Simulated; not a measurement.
# KCaF3 (model cell, started as cubic perovskite with Ca in the octahedra): a soft mode frozen in, part 3 of 3

Wanted: the energy along a soft mode of KCaF3 (model cell, started as cubic perovskite with Ca in the octahedra) and the structure at the end.

DFT LDA, scalar-relativistic, plane waves, PAW.

So far. Step 5 (Energy along the mode, all amplitudes (two of the runs …): The lowest of the steps tried is the last one, at 0.6 Å, 24.6 meV/atom below the parent; the bottom of the well need not coincide with a step. Step 7 (The new phase in its own primitive cell): The largest force component left is 0.051 meV/Å and the pressure is -0.002 GPa, within the tolerances set. The cell now holds 15.44 Å³/atom. The relaxed cell has a = 5.945, c = 8.735 Å (conventional setting).

The structure was built from a prototype and need not be the compound's stable phase.

### Step 8. Modes of the new phase, k-mesh 6×6×6

A relaxed structure may still be a saddle point, so its zone-centre modes are computed. The response to a homogeneous field gives the Born charges and the dielectric tensor.

Contents of input.yaml:

```yaml
crystal:
  lattice:
    - [-2.972585008, 2.972585008, 4.367682538]
    - [2.972585008, -2.972585008, 4.367682538]
    - [2.972585008, 2.972585008, -4.367682538]
  atoms:
    - { symbol: K, position: [0.75, 0.25, 0.5] }
    - { symbol: K, position: [0.25, 0.75, 0.5] }
    - { symbol: Ca, position: [0.0, 0.0, 0.0] }
    - { symbol: Ca, position: [0.5, 0.5, 0.0] }
    - { symbol: F, position: [0.1776821222, 0.6776821222, 0.8553642445] }
    - { symbol: F, position: [0.8223178778, 0.3223178778, 0.1446357555] }
    - { symbol: F, position: [0.25, 0.25, 0.0] }
    - { symbol: F, position: [0.75, 0.75, 0.0] }
    - { symbol: F, position: [0.3223178778, 0.1776821222, 0.5] }
    - { symbol: F, position: [0.6776821222, 0.8223178778, 0.5] }
kpoints:
  mp_grid: { grid: [6, 6, 6] }
hamiltonian:
  xc: lda
scf:
  occupations: { method: fixed }
output:
  eigenvalues: true
phonons:
  method: dfpt
  dielectric: true
  rigid_motions: translations
```

On the command line:

```bash
$ dft run input.yaml --threads 4 --pin off --max-ram 14336MiB --backend cpu --events-out ev --progress --plain --runs-dir out
```

Numbers of over 12 decimals in the logs are rounded to 6 here.

The program printed:

```text
[...]
Crystal: 10 atoms, lattice volume = 154.376 Å³
Basis set: ecut = 420 eV, 3027 PW (Γ), exchange–correlation on 96×96×96 points (8 copies of the dense FFT grid, shifted against one another)
Bands: 50, of which v1, the nominal top of the filled ones, is band 40 counted from 1 (39 counted from 0)
Symmetry: 16 space group operations
k-points: 112 of 216 (irreducible under 1 space group operation, time reversal used)
[...]
SCF iter   1: F=—  HF=-11318.693269 eV  |F-HF|=—  |Δ(HF+E_count)|=         —  Δρ=1.81e-2  dr2=3.67e-1  ethr=1.77e-3  ⟨swp⟩=5.7  Hψ=20921  notcnv=0  defer=709
[...]
SCF iter   9: F=-11318.588992 eV  HF=-11318.588992 eV  |F-HF|=1.82e-12  |Δ(HF+E_count)|=  1.24e-10  Δρ=1.60e-7  dr2=4.24e-11  ethr=1.00e-12  ⟨swp⟩=14.9  Hψ=41317  notcnv=0
SCF 1 converged in 9 iterations: F = -11318.588992 eV  dr2 = 4.24e-11
[...]
NSCF: frozen V_eff on 4 k-points
DFPT response loops at Γ: preconditioner auto → none (the input reference at scf.mixing.eps_inf says where Resta's filter doesn't serve); β = 0.50; Broyden in place of MSR1
SCF converged after 9 iterations
Free energy (F): -11318.588992 eV
[...]
Internal energy: -11318.588992 eV  (E = F + TS)
E sigma→0 (E₀):  -11318.588992 eV
Fermi energy:    1.826841 eV
[...]
--- Band table (eV; the first three rows and the last of 112) ---
  k-point 0: bands = [... 36 lower, 1.7158, 1.7158, 1.8268, 1.8268, 8.4965, 10.8233, 10.8233, 10.8857, ... 6 higher]
  k-point 1: bands = [... 36 lower, 1.6451, 1.7115, 1.7232, 1.7800, 8.9159, 10.9224, 10.9684, 11.0144, ... 6 higher]
  k-point 2: bands = [... 36 lower, 1.6002, 1.6456, 1.6879, 1.7304, 9.9397, 11.1603, 11.1625, 11.2322, ... 6 higher]
  k-point 111: bands = [... 36 lower, 1.3806, 1.6104, 1.8241, 1.8241, 10.2984, 11.1191, 11.1191, 11.4569, ... 6 higher]
--- Phonons (Γ-DFPT): 8 representative perturbations + reference, on 112 of 216 k-points (Σ response iterations 29) ---
  k mesh reduced under 1 symmetry operation, with k and −k counted as one. Each operation leaves every solved perturbation unchanged. A smaller set is not considered because the run solves the response to a homogeneous field
  ASR residual: 9.175e-5 → 0.000e0 eV/Å²; symmetrization residual: 1.583e-5 eV/Å²
  ASR residual per site (eV/Å²): 4.30e-5 4.30e-5 9.17e-5 9.17e-5 7.47e-5 7.47e-5 1.25e-5 1.25e-5 7.47e-5 7.47e-5
  Γ frequencies (cm⁻¹): -64.56 -64.56 0.00 0.00 0.00 57.63 57.63 117.05 117.05 130.72 130.72 145.31 151.80 158.44 179.42 179.42 182.30 192.63 198.99 198.99 243.82 311.99 314.16 314.16 375.67 388.08 416.08 416.08 438.48 479.15
  ε∞ (high-frequency dielectric tensor):
        2.165484     0.000000     0.000000
        0.000000     2.165484     0.000000
        0.000000     0.000000     2.199148
  softest optical mode at Γ: -64.56 cm⁻¹; the repairs (sum rule, projections) moved no ω² at Γ by more than (2.83 cm⁻¹)²
  Born effective charges Z* (e; rows j = field, columns β = displacement):
    site 0:
         1.12392    0.00000    0.00000
         0.00000    1.12392    0.00000
        -0.00000    0.00000    1.28266
    site 1:
         1.12392    0.00000    0.00000
         0.00000    1.12392   -0.00000
        -0.00000    0.00000    1.28266
    site 2:
         2.35077    0.05968    0.00000
        -0.05968    2.35077    0.00000
         0.00000    0.00000    2.33954
    site 3:
         2.35077   -0.05968    0.00000
         0.05968    2.35077    0.00000
        -0.00000   -0.00000    2.33954
    site 4:
        -1.27584    0.32313    0.00000
         0.32313   -1.27584    0.00000
        -0.00000    0.00000   -0.97295
    site 5:
        -1.27584    0.32313    0.00000
         0.32313   -1.27584    0.00000
         0.00000   -0.00000   -0.97295
    site 6:
        -0.92302    0.00000    0.00000
         0.00000   -0.92302    0.00000
        -0.00000    0.00000   -1.67630
    site 7:
        -0.92302    0.00000   -0.00000
         0.00000   -0.92302   -0.00000
        -0.00000    0.00000   -1.67630
    site 8:
        -1.27584   -0.32313    0.00000
        -0.32313   -1.27584    0.00000
        -0.00000   -0.00000   -0.97295
    site 9:
        -1.27584   -0.32313    0.00000
        -0.32313   -1.27584    0.00000
        -0.00000   -0.00000   -0.97295
  Z* charge neutrality: 5.415e-6 e pre-enforcement
  k-mesh period / interband length: 35.7 Å / 0.90 Å = 39.76 at k = (0.0000, 0.0000, 0.0000), direct gap 6.670 eV — 14 or more, which is no proof of convergence
  optical modes at Γ without the LO–TO term, one row a degenerate level:
      ω (cm⁻¹)  modes    IR ((D/Å)²/amu)
        -64.56      2             0.0000
         57.63      2             6.2953
        117.05      2             0.0000
        130.72      2             2.0048
        145.31      1             0.0000
        151.80      1             0.0000
        158.44      1             3.8560
[...]
optical modes at Γ + LO–TO along q̂ = [1.0000, 0.0000, 0.0000]:
      ω (cm⁻¹)  modes    IR ((D/Å)²/amu)
[...]
optical modes at Γ + LO–TO along q̂ = [0.0000, 1.0000, 0.0000]:
      ω (cm⁻¹)  modes    IR ((D/Å)²/amu)
[...]
optical modes at Γ + LO–TO along q̂ = [0.0000, 0.0000, 1.0000]:
      ω (cm⁻¹)  modes    IR ((D/Å)²/amu)
[...]
179.42      2             4.8424
        182.30      1             0.0000
        198.99      2             0.0000
        243.82      1             0.0000
        255.37      1             2.9564
        311.99      1             0.0000
        314.16      2             2.0795
        375.67      1             0.0000
        388.08      1             0.0000
        416.08      2            21.4581
        479.15      1             0.0000
        531.99      1            16.6105
```

It took 6.7 min on 4 threads of Arm Neoverse V1, shared host; peak memory 3.3 GiB.

This step gave:

| Property | Result |
| --- | --- |
| sum-rule residual before enforcement | 9.17e-5 eV/Å² |
| miss of the charge sum rule | 5.42e-6 e |
| point group | 4/mmm |
| highest optical mode at the zone centre (no LO-TO term) | 479.1 cm⁻¹ |
| lowest optical zone-centre mode | -64.56 cm⁻¹ |
| mean high-frequency dielectric constant | 2.177 |
| largest Born charge (third of the trace) | 2.347 e |
| top of the zone-centre spectrum with the field | 532.0 cm⁻¹ |

Without the LO-TO term. Patterns of degenerate modes are one choice out of their space. The modes at Γ (shares of kinetic energy by element, %) (negative means imaginary):

```csv
mode,frequency (cm⁻¹),symmetry,K %,Ca %,F %
1,-64.6,Eg,21,0,79
2,-64.6,Eg,21,0,79
3,0.0,acoustic,29,29,42
4,0.0,acoustic,29,29,42
5,0.0,acoustic,29,29,42
6,57.6,Eu,38,1,62
7,57.6,Eu,38,1,62
8,117.0,Eg,74,0,26
9,117.0,Eg,74,0,26
10,130.7,Eu,28,6,66
11,130.7,Eu,28,6,66
12,145.3,B2g,100,0,0
13,151.8,B1u,0,0,100
14,158.4,A2u,70,7,23
15,179.4,Eu,5,43,52
16,179.4,Eu,5,43,52
17,182.3,A1g,0,0,100
18,192.6,A2u,1,36,63
19,199.0,Eg,5,0,95
20,199.0,Eg,5,0,95
21,243.8,B2g,0,0,100
22,312.0,A1u,0,100,0
23,314.2,Eu,0,92,8
24,314.2,Eu,0,92,8
25,375.7,B1g,0,0,100
26,388.1,A2g,0,0,100
27,416.1,Eu,0,29,71
28,416.1,Eu,0,29,71
29,438.5,A2u,0,28,72
30,479.1,A2g,0,0,100
```

Displacements in mode 2 (-64.6 cm⁻¹), the largest set to 1:
```
K1  -0.42  0.05  0.00
K2   0.42 -0.05  0.00
Ca3  0.00  0.00  0.00
Ca4  0.00  0.00  0.00
F5   0.00  0.00 -0.40
F6   0.00  0.00  0.40
F7  -1.00 -0.12  0.00
F8   1.00  0.12  0.00
F9   0.00  0.00  0.51
F10  0.00  0.00 -0.51
```

Displacements in mode 9 (117.0 cm⁻¹), the largest set to 1:
```
K1   1.00 -0.01  0.00
K2  -1.00  0.01  0.00
Ca3  0.00  0.00  0.00
Ca4  0.00  0.00  0.00
F5   0.00  0.00 -0.53
F6   0.00  0.00  0.53
F7  -0.38  0.00  0.00
F8   0.38  0.00  0.00
F9   0.00  0.00  0.55
F10  0.00  0.00 -0.55
```

Optical modes at the zone centre, without and with the macroscopic field of the longitudinal modes; each column is sorted by frequency, so a row need not hold one and the same mode. Modes with and without the field, by row:

```csv
rank among optical modes,no field (cm⁻¹),"q along (1, 0, 0) (cm⁻¹)","q along (0, 0, 1) (cm⁻¹)"
1,-64.6,-64.6,-64.6
2,-64.6,-64.6,-64.6
3,57.6,57.6,57.6
4,57.6,99.3,57.6
5,117,117,117
6,117,117,117
7,130.7,130.7,130.7
8,130.7,144.1,130.7
9,145.3,145.3,145.3
10,151.8,151.8,151.8
11,158.4,158.4,172.6
12,179.4,179.4,179.4
13,179.4,182.3,179.4
14,182.3,192.6,182.3
15,192.6,199,199
16,199,199,199
17,199,217.9,243.8
18,243.8,243.8,255.4
19,312,312,312
20,314.2,314.2,314.2
21,314.2,321.2,314.2
22,375.7,375.7,375.7
23,388.1,388.1,388.1
24,416.1,416.1,416.1
25,416.1,438.5,416.1
26,438.5,479.1,479.1
27,479.1,510,532
```

Born charge (rows field, columns displacement) (e), principal values of the symmetric part by kind of site:

```csv
atom,atoms with these values,low,middle,high,mean
K1,2,1.12,1.12,1.28,1.18
Ca3,2,2.34,2.35,2.35,2.35
F5,4,-1.60,-0.97,-0.95,-1.17
F7,2,-1.68,-0.92,-0.92,-1.17
```

In full for Ca3:

```
 2.35  0.06  0.00
-0.06  2.35  0.00
 0.00  0.00  2.34
```

High-frequency dielectric tensor:

```
2.17 0.00 0.00
0.00 2.17 0.00
0.00 0.00 2.20
```

Transverse modes; imaginary modes are left out. Lines of the infrared spectrum (strongest = 100):

```csv
position (cm⁻¹),label,relative intensity
58,Eu,29
117,Eg,0.0
131,Eu,9.3
145,B2g,0.0
152,B1u,0.0
158,A2u,18
179,Eu,23
182,A1g,0.0
193,A2u,20
199,Eg,0.0
244,B2g,0.0
312,A1u,0.0
314,Eu,10
376,B1g,0.0
388,A2g,0.0
416,Eu,100
438,A2u,54
479,A2g,0.0
```

Before it was imposed, the acoustic sum rule was missed by 9.2e-5 eV/Å² and the charge sum rule by 5.4e-6 e. Small misses are needed for a sound result but don't prove that mesh and cutoff are converged. The lowest optical mode is imaginary, 64.6i cm⁻¹, so the energy falls along it.

### Step 9. Results

| Property | Result |
| --- | --- |
| unstable mode of the parent | q = (-0.5, -0.5, -0.5), 113i cm⁻¹ |
| depth at the lowest point sampled | 24.6 meV/atom |
| largest atomic shift at that point | 0.6 Å |
| space group reached (within 0.01 Å) | I4/mcm |
| energy gained over the parent (first relaxation, on the mesh of the frozen mode) | 33.5 meV/atom |
| volume per atom, phase reached | 15.4 Å³ |
| gap on the k-mesh, phase reached | 6.67 eV |
| lowest optical zone-centre mode, phase reached | -64.6 cm⁻¹ |
| highest optical mode at the zone centre (no LO-TO term), phase reached | 479 cm⁻¹ |

In words: Along this mode the structure falls into I4/mcm, 33.5 meV/atom below the parent. At the parent's cell the well is 24.59 meV/atom deep on the steps tried, with its lowest point at a shift of 0.6 Å. That is the last step tried, so the steps alone don't bracket the bottom of the well. Relaxing atoms and cell changes the gain by +8.87 meV/atom against the lowest step (energies at zero smearing). The new phase still has an imaginary mode at the zone centre of its cell, so it is a saddle point on the way to a lower structure. Of the 5 patterns followed to their end from this parent, this one ends 3.55 meV/atom above the lowest, Imma. Another end point lies within 1 meV/atom; how such a difference moves with mesh and cutoff was not tested. Each path keeps the symmetry of its pattern, so a lower phase may lie along a pattern not tried. The starting cell was built on a prototype and not taken from a measurement, so the phase need not exist.

[Logs are printed without paths, hosts, clocks, repeated set-up lines and the standing remarks that a program may print on its own settings, such as how far it seeks lower states.]

[Hosts, paths, dates, database ids (printed as entryN), source tags and the programs' standing remarks are cut or masked in the printed files.]
